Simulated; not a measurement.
# Br on Cr(100): change of the work function, part 3 of 5

Wanted: Δφ(θ) for Br/Cr(100), starting from the hollow site.

Plane-wave DFT, RPBE, built-in PAW.

So far, work function, upper face (eV): step 2 (the clean slab) 3.59.

## 3. The covered slab, k-mesh 5×5×1, coverage 0.25 ML (continued)

Valence density in the ca plane at fractional y = 0.250, with atoms of Cr and Br within 0.2 Å of it. It is the smooth field of the valence electrons, not physical close to the nuclei.

Ten steps, logarithmic in the rise over the least value, from '0' (0 e/Å³) to '9' (18 e/Å³), each cell a mean:
```
00111222221111222221110000000000000000000000
00111234422112344321110000000000000000000000
00111378852113688521100000000000000000000000
00111489962113799731100000000000000000000000
00111368752113688521100000000000000000000000
00111234422112344321110000000000000000000000
00111222221111222221110000000000000000000000
00111111111111111221111111100000000000000000
00111222222112232221111233221000000000000000
00111256642122576321112344431000000000000000
00111379862124799521112432342000000000000000
00111379962124799521112432342000000000000000
00111256632122566321112344431000000000000000
00111222222112222221111233210000000000000000
00111111111111111221111111100000000000000000
```
Columns run along c (16.0 Å, from fractional 0.31 to 0.93 of the cell), rows up along a (5.8 Å). Atoms in or near the plane, at fractional coordinates: Cr at (0.41, 0.25), Cr at (0.52, 0.25), Cr at (0.41, 0.75), Cr at (0.52, 0.75), Br at (0.66, 0.25).

Electrostatic potential energy in the ca plane at fractional y = 0.250, with atoms of Cr and Br within 0.2 Å of it. With pseudopotentials it is smooth inside the atoms' cores, unlike the true potential.

Ten even steps from '0' (-38 eV) to '9' (7 eV), each cell a mean:
```
99999988899999888899999999999999999999999999
99999853478998633689999999999999999999999999
99998510037996200279999999999999999999999999
99998400017985000169999999999999999999999999
99998510037996200279999999999999999999999999
99999853478998644689999999999999999999999999
99999988889999888899999999999999999999999999
99999998999999989998899999999999999999999999
99999876789998766889999876789999999999999999
99999731258987311589998510169999999999999999
99998400027984000279997100028999999999999999
99998400027984000279997100028999999999999999
99999731258987311589998500169999999999999999
99999876789998767889999876789999999999999999
99999999999999999998899999999999999999999999
```
Columns run along c (16.0 Å, from fractional 0.31 to 0.93 of the cell; values clipped at the 3rd and 97th percentile), rows up along a (5.8 Å). Atoms in or near the plane, at fractional coordinates: Cr at (0.41, 0.25), Cr at (0.52, 0.25), Cr at (0.41, 0.75), Cr at (0.52, 0.75), Br at (0.66, 0.25).

The relaxation took 4 steps and lowered the energy by 0.13 eV; the largest force on the free atoms ends at 0.015 eV/Å.

By hand: a sheet of dipoles makes a step −p/(ε₀A) in the electron's potential. With e/ε₀ = 180.95 V·Å, p = -0.08813 e·Å and A = 33.18 Å², that is −180.95 × (-0.08813) / 33.18 = +0.481 eV, and the two vacuum levels of the run differ by +0.481 eV.

The covered face has 4.05 eV, +0.46 eV against the clean one; the bare back face has moved by -0.02 eV, a measure of how thin the slab is.

## 4. Adsorbate added, k-mesh 5×5×1, coverage 0.5 ML

System of this step: Br/Cr(100). The cell holds 22 atoms: 20 Cr and 2 Br. Cell: a = 5.760 Å, b = 5.760 Å, c = 25.629 Å, α = 90.0°, β = 90.0°, γ = 90.0°. Vacuum lies along c.

Another coverage, to see how the dipoles act on each other as their distance changes.

input.yaml

```yaml
crystal:
  lattice:
    - [5.76, 0.0, 0.0]
    - [0.0, 5.76, 0.0]
    - [0.0, 0.0, 25.6293122189]
  atoms:
    - { symbol: Cr, position: [0.0, 0.0, 0.3511604183], spin: 2.7 }
    - { symbol: Cr, position: [0.25, 0.25, 0.4073460852], spin: -1.74 }
    - { symbol: Cr, position: [0.0, 0.0, 0.4650911842], spin: 1.55 }
    - { symbol: Cr, position: [0.25, 0.25, 0.523319119], spin: -1.71 }
    - { symbol: Cr, position: [0.0, 0.0, 0.5785156467], spin: 2.65 }
    - { symbol: Cr, position: [0.0, 0.5, 0.3511604183], spin: 2.7 }
    - { symbol: Cr, position: [0.25, 0.75, 0.4073460852], spin: -1.74 }
    - { symbol: Cr, position: [0.0, 0.5, 0.4650911842], spin: 1.55 }
    - { symbol: Cr, position: [0.25, 0.75, 0.523319119], spin: -1.71 }
    - { symbol: Cr, position: [0.0, 0.5, 0.5785156467], spin: 2.65 }
    - { symbol: Cr, position: [0.5, 0.0, 0.3511604183], spin: 2.7 }
    - { symbol: Cr, position: [0.75, 0.25, 0.4073460852], spin: -1.74 }
    - { symbol: Cr, position: [0.5, 0.0, 0.4650911842], spin: 1.55 }
    - { symbol: Cr, position: [0.75, 0.25, 0.523319119], spin: -1.71 }
    - { symbol: Cr, position: [0.5, 0.0, 0.5785156467], spin: 2.65 }
    - { symbol: Cr, position: [0.5, 0.5, 0.3511604183], spin: 2.7 }
    - { symbol: Cr, position: [0.75, 0.75, 0.4073460852], spin: -1.74 }
    - { symbol: Cr, position: [0.5, 0.5, 0.4650911842], spin: 1.55 }
    - { symbol: Cr, position: [0.75, 0.75, 0.523319119], spin: -1.71 }
    - { symbol: Cr, position: [0.5, 0.5, 0.5785156467], spin: 2.65 }
    - { symbol: Br, position: [0.25, 0.25, 0.6488395817] }
    - { symbol: Br, position: [0.75, 0.75, 0.6488395817] }
magnetization:
  spin_polarized: true
kpoints:
  mp_grid: { grid: [5, 5, 1] }
hamiltonian:
  xc: rpbe
scf:
  occupations: { method: fermi_dirac, width: 0.1 }
  convergence: { dr2_threshold: 1.0e-08 }
efield:
  axis: 3
  dipole_correction: true
  ramp_position: 0.97
  ramp_width: 0.06
relax:
  f_tol: 0.02
  max_steps: 60
  constraints: [{ sites: [0, 1, 5, 6, 10, 11, 15, 16] }]
output:
  bader: true
  dos: { projected: true, e_range: [-8, 4] }
  write_potential: true
  write_density: true
  volumetric_format: npy
```

Command:

```console
dft run input.yaml --threads 4 --pin off --max-ram 12288MiB --backend cpu --events-out ev --progress --plain --runs-dir out
```

Numbers of over 12 decimals in the logs are rounded to 6 here.

Log:

```text
[...]
Crystal: 22 atoms, lattice volume = 850.319 Å³
Basis set: ecut = 420 eV, 16729 PW (Γ), exchange–correlation on 80×80×360 points (8 copies of the dense FFT grid, shifted against one another)
Bands: 202, of which v1, the nominal top of the filled ones, is band 147 counted from 1 (146 counted from 0)
Symmetry: 16 space group operations
k-points: 6 of 25
[...]
Starting moments: Σ|m| = 41.4 μB on 20 of 22 sites
[...]
SCF iter   1: F=—  HF=-73253.403733 eV  |F-HF|=—  |Δ(HF+E_count)|=         —  Δρ=5.63e-2 (↑5.63e-2 ↓5.13e-2)  dr2=1.23e2  dr2_m=1.16e0  M=12.243 μB ∫|m|=33.284 μB  β_m=1.00  ethr=3.10e-3  p=-0.000 e·Å  D=-2.83e-7 V/Å  ΔV_dip=0.00 eV  dr2_dipole=2.35e-1  V_vac-E_F(+/−)=6.13/6.13 eV  ⟨swp⟩=9.2  Hψ=12653  notcnv=0
[...]
SCF iter  19: F=-73217.691652 eV  HF=-73217.691652 eV  |F-HF|=7.86e-10  |Δ(HF+E_count)|=  2.62e-10  Δρ=8.80e-8 (↑8.80e-8 ↓8.38e-8)  dr2=2.32e-10  dr2_m=2.19e-11  M=14.446 μB ∫|m|=43.991 μB  ethr=1.00e-12  p=-0.101 e·Å  D=-2.15e-2 V/Å  ΔV_dip=0.55 eV  dr2_dipole=5.62e-12  V_vac-E_F(+/−)=4.12/3.57 eV  ⟨swp⟩=11.2  Hψ=14266  notcnv=0
SCF 1 converged in 19 iterations: F = -73217.691652 eV  dr2 = 2.32e-10
[...]
relax step   1: F+E_penalty+E_count = -73217.69165207 eV  Δ(F+E_penalty+E_count) = +0.000e0 eV  max|allowed force component| = 5.996e-1 eV/Å  Δτ_max = 0.0000 Å  (19 SCF iters, accepted)
[...]
SCF iter  13: F=-73217.784253 eV  HF=-73217.784253 eV  |F-HF|=6.98e-10  |Δ(HF+E_count)|=  1.75e-10  Δρ=2.28e-7 (↑2.28e-7 ↓1.59e-7)  dr2=1.21e-9  dr2_m=1.70e-10  M=14.584 μB ∫|m|=44.404 μB  ethr=1.90e-12  p=-0.163 e·Å  D=-3.47e-2 V/Å  ΔV_dip=0.89 eV  dr2_dipole=2.51e-10  V_vac-E_F(+/−)=4.46/3.57 eV  ⟨swp⟩=11.3  Hψ=13737  notcnv=0
SCF 2 converged in 13 iterations: F = -73217.784253 eV  dr2 = 1.21e-9
relax step   2: F+E_penalty+E_count = -73217.78425273 eV  Δ(F+E_penalty+E_count) = -9.260e-2 eV  max|allowed force component| = 2.057e-1 eV/Å  Δτ_max = 0.1448 Å  (13 SCF iters, accepted)
SCF iter   1: F=—  HF=-73217.793502 eV  |F-HF|=—  |Δ(HF+E_count)|=         —  Δρ=8.42e-4 (↑8.42e-4 ↓6.70e-4)  dr2=4.67e-3  dr2_m=3.51e-3  M=14.599 μB ∫|m|=44.570 μB  β_m=1.00  ethr=1.46e-5  p=-0.163 e·Å  D=-3.47e-2 V/Å  ΔV_dip=0.89 eV  dr2_dipole=5.27e-4  V_vac-E_F(+/−)=4.45/3.57 eV  ⟨swp⟩=3.2  Hψ=5305  notcnv=0  defer=32
[...]
SCF iter  11: F=-73217.792681 eV  HF=-73217.792681 eV  |F-HF|=1.99e-9  |Δ(HF+E_count)|=  6.11e-10  Δρ=3.07e-7 (↑1.64e-7 ↓3.07e-7)  dr2=2.43e-9  dr2_m=6.01e-11  M=14.604 μB ∫|m|=44.606 μB  ethr=2.95e-12  p=-0.153 e·Å  D=-3.26e-2 V/Å  ΔV_dip=0.84 eV  dr2_dipole=2.57e-14  V_vac-E_F(+/−)=4.40/3.57 eV  ⟨swp⟩=9.5  Hψ=13618  notcnv=0
SCF 3 converged in 11 iterations: F = -73217.792681 eV  dr2 = 2.43e-9
relax step   3: F+E_penalty+E_count = -73217.79268132 eV  Δ(F+E_penalty+E_count) = -8.429e-3 eV  max|allowed force component| = 9.735e-2 eV/Å  Δτ_max = 0.0120 Å  (11 SCF iters, accepted)
SCF iter   1: F=—  HF=-73217.795043 eV  |F-HF|=—  |Δ(HF+E_count)|=         —  Δρ=7.24e-4 (↑7.24e-4 ↓5.45e-4)  dr2=1.86e-3  dr2_m=2.52e-3  M=14.623 μB ∫|m|=44.749 μB  β_m=1.00  ethr=8.97e-6  p=-0.153 e·Å  D=-3.26e-2 V/Å  ΔV_dip=0.84 eV  dr2_dipole=2.20e-6  V_vac-E_F(+/−)=4.40/3.57 eV  ⟨swp⟩=2.2  Hψ=4647  notcnv=0  defer=32
[...]
SCF iter  10: F=-73217.794484 eV  HF=-73217.794484 eV  |F-HF|=2.62e-9  |Δ(HF+E_count)|=   2.02e-9  Δρ=2.74e-7 (↑2.74e-7 ↓2.41e-7)  dr2=3.45e-9  dr2_m=7.00e-11  M=14.626 μB ∫|m|=44.772 μB  ethr=3.40e-12  p=-0.150 e·Å  D=-3.18e-2 V/Å  ΔV_dip=0.82 eV  dr2_dipole=2.15e-10  V_vac-E_F(+/−)=4.38/3.57 eV  ⟨swp⟩=9.5  Hψ=15164  notcnv=0
SCF 4 converged in 10 iterations: F = -73217.794484 eV  dr2 = 3.45e-9
relax step   4: F+E_penalty+E_count = -73217.79448353 eV  Δ(F+E_penalty+E_count) = -1.802e-3 eV  max|allowed force component| = 2.638e-3 eV/Å  Δτ_max = 0.0088 Å  (10 SCF iters, accepted)
[...]
SCF converged after 10 iterations
Magnetization: 14.6258 μB (154.3129 up, 139.6871 down)
Absolute magnetization: 44.7713 μB (∫|ρ↑−ρ↓|, with the PAW one-centre terms)
[...]
Per-site moments (μB) at R_I (Å): [(2.683874, 1.028838), (-1.735989, 1.028838), (1.462220, 1.030328), (-1.692427, 1.030328), (2.417620, 1.028188), (2.683874, 1.028838), (-1.724198, 1.028838), (1.462220, 1.030328), (-1.712599, 1.028188), (2.417620, 1.028188), (2.683874, 1.028838), (-1.724198, 1.028838), (1.462220, 1.030328), (-1.712599, 1.028188), (2.417620, 1.028188), (2.683874, 1.028838), (-1.735989, 1.028838), (1.462220, 1.030328), (-1.692427, 1.030328), (2.417620, 1.028188), (-0.030254, 1.155162), (-0.030254, 1.155162)]
Free energy (F): -73217.794484 eV
[...]
Internal energy: -73217.374827 eV  (E = F + TS)
E sigma→0 (E₀):  -73217.584655 eV
Entropy (-TS):   -0.419657 eV (-19.075 meV/atom)
Fermi energy:    3.196387 eV
Dipole field:    D = -0.031857 V/Å  (p = -0.149701 e·Å, saw-weighted, corrected)
Work function:   Φ+ = 4.3850 eV   Φ− = 3.5686 eV
[...]
--- Forces (eV/Å), atoms counted from 1 ---
  atom   1  Cr     0.00000000    -0.00000000     0.17590054
  atom   2  Cr    -0.00000000     0.00000000    -0.20608630
  atom   3  Cr    -0.00000000    -0.00000000    -0.00172286
  atom   4  Cr     0.00000000     0.00000000     0.00166812
  atom   5  Cr     0.00000000     0.00000000     0.00076320
  atom   6  Cr     0.00000000    -0.00000000     0.17590054
  atom   7  Cr    -0.00000000    -0.00000000    -0.14645253
  atom   8  Cr     0.00000000    -0.00000000    -0.00172286
  atom   9  Cr     0.00000000    -0.00000000     0.00263763
  atom  10  Cr    -0.00000000     0.00000000     0.00076320
  atom  11  Cr     0.00000000    -0.00000000     0.17590054
  atom  12  Cr    -0.00000000    -0.00000000    -0.14645253
  atom  13  Cr     0.00000000    -0.00000000    -0.00172286
  atom  14  Cr     0.00000000    -0.00000000     0.00263763
  atom  15  Cr    -0.00000000     0.00000000     0.00076320
  atom  16  Cr     0.00000000     0.00000000     0.17590054
  atom  17  Cr    -0.00000000     0.00000000    -0.20608630
  atom  18  Cr    -0.00000000     0.00000000    -0.00172286
  atom  19  Cr     0.00000000     0.00000000     0.00166812
  atom  20  Cr     0.00000000     0.00000000     0.00076320
  atom  21  Br    -0.00000000    -0.00000000    -0.00161894
  atom  22  Br    -0.00000000    -0.00000000    -0.00161894
  max |Σ_I F_I| component: 5.95e-5 eV/Å
--- Band table (eV; the first three rows and the last of 12) ---
  k-point 0 ↑: bands = [... 143 lower, 2.5270, 2.5814, 2.8519, 2.8752, 2.9432, 2.9446, 3.0727, 3.1651, ... 51 higher]
  k-point 1 ↑: bands = [... 143 lower, 2.5840, 2.5975, 2.6082, 2.6386, 2.8229, 2.8758, 2.9096, 2.9503, ... 51 higher]
  k-point 2 ↑: bands = [... 143 lower, 2.3363, 2.4012, 2.4507, 2.5423, 2.5437, 2.5622, 2.7062, 2.8459, ... 51 higher]
  k-point 5 ↓: bands = [... 143 lower, 4.2123, 4.2474, 4.2525, 4.2599, 4.3117, 4.3226, 4.3752, 4.4145, ... 51 higher]
--- Relaxed structure (4 steps of the walk, 4 accepted, 0 SCFs on fresh bases) ---
  F+E_penalty+E_count = -73217.79448353 eV   max|allowed force component| = 2.638e-3 eV/Å
  atoms:
    - { symbol: Cr, position: [0.0, 0.0, 0.351160] }
    - { symbol: Cr, position: [0.25, 0.25, 0.407346] }
    - { symbol: Cr, position: [0, 0, 0.465153] }
    - { symbol: Cr, position: [0.25, 0.25, 0.521582] }
    - { symbol: Cr, position: [6.541674980361237e-19, 0, 0.579272] }
    - { symbol: Cr, position: [0.0, 0.5, 0.351160] }
    - { symbol: Cr, position: [0.25, 0.750000, 0.407346] }
    - { symbol: Cr, position: [0, 0.5, 0.465153] }
    - { symbol: Cr, position: [0.25, 0.750000, 0.523193] }
    - { symbol: Cr, position: [6.54167498036123e-19, 0.5, 0.579272] }
    - { symbol: Cr, position: [0.5, 0.0, 0.351160] }
    - { symbol: Cr, position: [0.750000, 0.25, 0.407346] }
    - { symbol: Cr, position: [0.5, 0, 0.465153] }
    - { symbol: Cr, position: [0.750000, 0.25, 0.523193] }
    - { symbol: Cr, position: [0.5, 0, 0.579272] }
    - { symbol: Cr, position: [0.5, 0.5, 0.351160] }
    - { symbol: Cr, position: [0.750000, 0.750000, 0.407346] }
    - { symbol: Cr, position: [0.5, 0.5, 0.465153] }
    - { symbol: Cr, position: [0.750000, 0.750000, 0.521582] }
    - { symbol: Cr, position: [0.5, 0.5, 0.579272] }
    - { symbol: Br, position: [0.25, 0.25, 0.654274] }
    - { symbol: Br, position: [0.750000, 0.750000, 0.654274] }
--- Bader charges: 22 sites ---
  site symbol  charge [e]  shift [e]    m [muB]
     0     Cr      0.0503     0.0002     3.1407
     1     Cr     -0.0572     0.0002    -1.8753
     2     Cr      0.0157     0.0000     1.5528
     3     Cr      0.0111     0.0000    -1.8306
     4     Cr      0.3187     0.0005     2.6459
     5     Cr      0.0502     0.0002     3.1407
     6     Cr     -0.0658     0.0002    -1.8626
     7     Cr      0.0157     0.0000     1.5528
     8     Cr     -0.0388     0.0002    -1.8573
     9     Cr      0.3187     0.0005     2.6459
    10     Cr      0.0503     0.0002     3.1407
    11     Cr     -0.0658     0.0002    -1.8626
    12     Cr      0.0157     0.0000     1.5528
    13     Cr     -0.0387     0.0002    -1.8573
    14     Cr      0.3187     0.0005     2.6459
    15     Cr      0.0503     0.0002     3.1407
    16     Cr     -0.0572     0.0002    -1.8753
    17     Cr      0.0157     0.0000     1.5528
    18     Cr      0.0111     0.0000    -1.8306
    19     Cr      0.3187     0.0005     2.6459
    20     Br     -0.6188     0.0008     0.0598
    21     Br     -0.6188     0.0008     0.0598
  estimated error of the sums over rays = 7.1e-4 e
```

Run time: 9.6 min. Hardware: 4 threads of Arm Neoverse V1, shared host; peak memory 4.3 GiB; 37 min of CPU time.

Relaxation path:

```csv
step,energy less that of the first step (eV),largest force component (eV/Å)
1,0.0000,0.5996
2,-0.0926,0.2057
3,-0.1010,0.0974
4,-0.1028,0.0026
```

Forces are held to the 16 operations that the run works with; a distortion that breaks them can't arise in this run.

The atoms that moved most (Å):

```csv
atom,dx,dy,dz,length
Br21,0.000,0.000,0.139,0.139
Br22,0.000,0.000,0.139,0.139
Cr4,0.000,0.000,-0.045,0.045
Cr19,0.000,0.000,-0.045,0.045
Cr20,0.000,0.000,0.019,0.019
Cr5,0.000,0.000,0.019,0.019
Cr15,0.000,0.000,0.019,0.019
Cr10,0.000,0.000,0.019,0.019
```

Final coordinates:

```
Cr Br
1.0
     5.76000    0.00000    0.00000
     0.00000    5.76000    0.00000
     0.00000    0.00000   25.62931
Cr Br
20 2
Direct
  0.00000 0.00000 0.35116
  0.25000 0.25000 0.40735
  0.00000 0.00000 0.46515
  0.25000 0.25000 0.52158
  0.00000 0.00000 0.57927
  0.00000 0.50000 0.35116
  0.25000 0.75000 0.40735
  0.00000 0.50000 0.46515
  0.25000 0.75000 0.52319
  0.00000 0.50000 0.57927
  0.50000 0.00000 0.35116
  0.75000 0.25000 0.40735
  0.50000 0.00000 0.46515
  0.75000 0.25000 0.52319
  0.50000 0.00000 0.57927
  0.50000 0.50000 0.35116
  0.75000 0.75000 0.40735
  0.50000 0.50000 0.46515
  0.75000 0.75000 0.52158
  0.50000 0.50000 0.57927
  0.25000 0.25000 0.65427
  0.75000 0.75000 0.65427
```

This step gave:

```
energy at zero smearing        : -73217.5847 eV
total moment                   : 14.63 μB
work function, upper face      : 4.385 eV
work function, lower face      : 3.569 eV
dipole along the normal        : -0.1497 e·Å
step between the vacuum levels : 0.8165 eV
```

The density of states has structure finer than the step of the table below, so its rows give means over 0.25 eV, whole bins alone (the curve runs from -8 to 1.98 eV). Peaks (eV: height): total -2.710: 54.5, -2.020: 61.5, -1.950: 72.9, 1.050: 71.7, 1.140: 72.2, 1.470: 68.1, 1.770: 57.1; up -2.380: 37.4, -2.020: 45.7, -1.950: 65.4, -1.890: 40.8, -1.800: 33.9, 1.050: 42.4, 1.770: 37.5; down -2.710: 31.9, -2.410: 29.0, -1.980: 44.7, 1.140: 45.8, 1.410: 27.8, 1.470: 57.8, 1.860: 36.8.

Density of states against energy, zero at the Fermi level; means over each step; values in states/eV a cell:

```csv
energy (eV),total,up,down
-7.50,0,0,0
-7.25,0.0371,0.0277,0.00936
-7.00,1.18,0.622,0.560
-6.75,1.26,0.635,0.627
-6.50,1.70,0.919,0.785
-6.25,2.16,1.03,1.13
-6.00,1.56,1.05,0.509
-5.75,3.34,2.23,1.11
-5.50,6.17,3.85,2.33
-5.25,6.45,3.35,3.10
-5.00,10.5,5.19,5.29
-4.75,10.9,6.08,4.84
-4.50,9.89,4.61,5.28
-4.25,12.6,6.41,6.19
-4.00,15.0,8.54,6.43
-3.75,16.2,6.22,10.00
-3.50,19.9,12.3,7.58
-3.25,22.0,11.9,10.1
-3.00,21.1,12.0,9.11
-2.75,30.6,14.3,16.4
-2.50,29.4,14.4,15.0
-2.25,33.0,19.7,13.3
-2.00,50.2,32.4,17.7
-1.75,33.4,20.5,12.9
-1.50,32.9,15.6,17.3
-1.25,38.2,20.5,17.7
-1.00,42.0,23.6,18.4
-0.75,33.3,19.7,13.6
-0.50,20.4,13.3,7.10
-0.25,13.0,8.57,4.48
0.00,12.3,7.69,4.60
0.25,12.2,10.2,2.00
0.50,15.9,8.27,7.68
0.75,18.1,6.80,11.3
1.00,47.4,24.0,23.4
1.25,58.3,24.8,33.5
1.50,44.1,19.5,24.6
1.75,39.4,19.0,20.4
```

Projected DOS per atom over height of the atomic layer and energy from the Fermi level. Layers: Cr4 Cr4 Cr4 Cr4 Cr4 Br2 from below.

Ten even steps from '0' (0.00 states/eV) to '9' (3.44 states/eV), each cell a mean:
```
465640
789860
434440
211120
201020
323240
654460
544440
555550
443541
353331
234310
123213
011116
000007
000017
000002
000000
000000
000000
000000
000000
```
Columns: height of the atomic layer (Å) from 9 to 16.8 (not evenly spaced); rows upwards: energy from the Fermi level (eV) from -7.96 to 1.95.

Projected DOS per atom, spin up over height of the atomic layer and energy from the Fermi level. Layers: Cr4 Cr4 Cr4 Cr4 Cr4 Br2 from below.

Ten even steps from '0' (0.00 states/eV) to '9' (1.80 states/eV), each cell a mean:
```
283820
296920
143630
321120
311020
514160
924291
725260
938481
734350
423251
435210
114110
111116
000016
000017
000003
000000
000000
000000
000000
000000
```
Columns: height of the atomic layer (Å) from 9 to 16.8 (not evenly spaced); rows upwards: energy from the Fermi level (eV) from -7.96 to 1.95.

Projected DOS per atom, spin down over height of the atomic layer and energy from the Fermi level. Layers: Cr4 Cr4 Cr4 Cr4 Cr4 Br2 from below.

Ten even steps from '_' (0.00 states/eV) to '@' (2.21 states/eV), each cell a mean:
```
++::++::++__
@@++@@++##__
++::==::--__
..__..__..__
____..__..__
..::..::..__
::++::++::__
::++::++..__
..++..++..__
__++::**....
::**::==____
__--::--____
__::..::__==
__......__++
__________**
__________++
__________..
____________
____________
____________
____________
____________
```
Columns: height of the atomic layer (Å) from 9 to 16.8 (not evenly spaced); rows upwards: energy from the Fermi level (eV) from -7.96 to 1.95.

Site moment by atom:

```csv
atom,site moment (μB)
Cr1,2.68
Cr2,-1.74
Cr3,1.46
Cr4,-1.69
Cr5,2.42
Cr6,2.68
Cr7,-1.72
Cr8,1.46
Cr9,-1.71
Cr10,2.42
Cr11,2.68
Cr12,-1.72
Cr13,1.46
Cr14,-1.71
Cr15,2.42
Cr16,2.68
Cr17,-1.74
Cr18,1.46
Cr19,-1.69
Cr20,2.42
Br21,-0.03
Br22,-0.03
```

The relaxation took 4 steps and lowered the energy by 0.10 eV; the largest force on the free atoms ends at 0.0026 eV/Å.

The covered face has 4.39 eV, +0.80 eV against the clean one; the bare back face has moved by -0.02 eV, a measure of how thin the slab is.

(Continued in part 4 of 5.)

[Logs are printed without paths, hosts, clocks, repeated set-up lines and the standing remarks that a program may print on its own settings, such as how far it seeks lower states.]

[Hosts, paths, dates, database ids (printed as entryN), source tags and the programs' standing remarks are cut or masked in the printed files.]

[Maps of the electrostatic potential energy from the program leave out the sawtooth potential of an applied field or a dipole correction, so their vacuum need not be flat; planar profiles and work functions include it.]
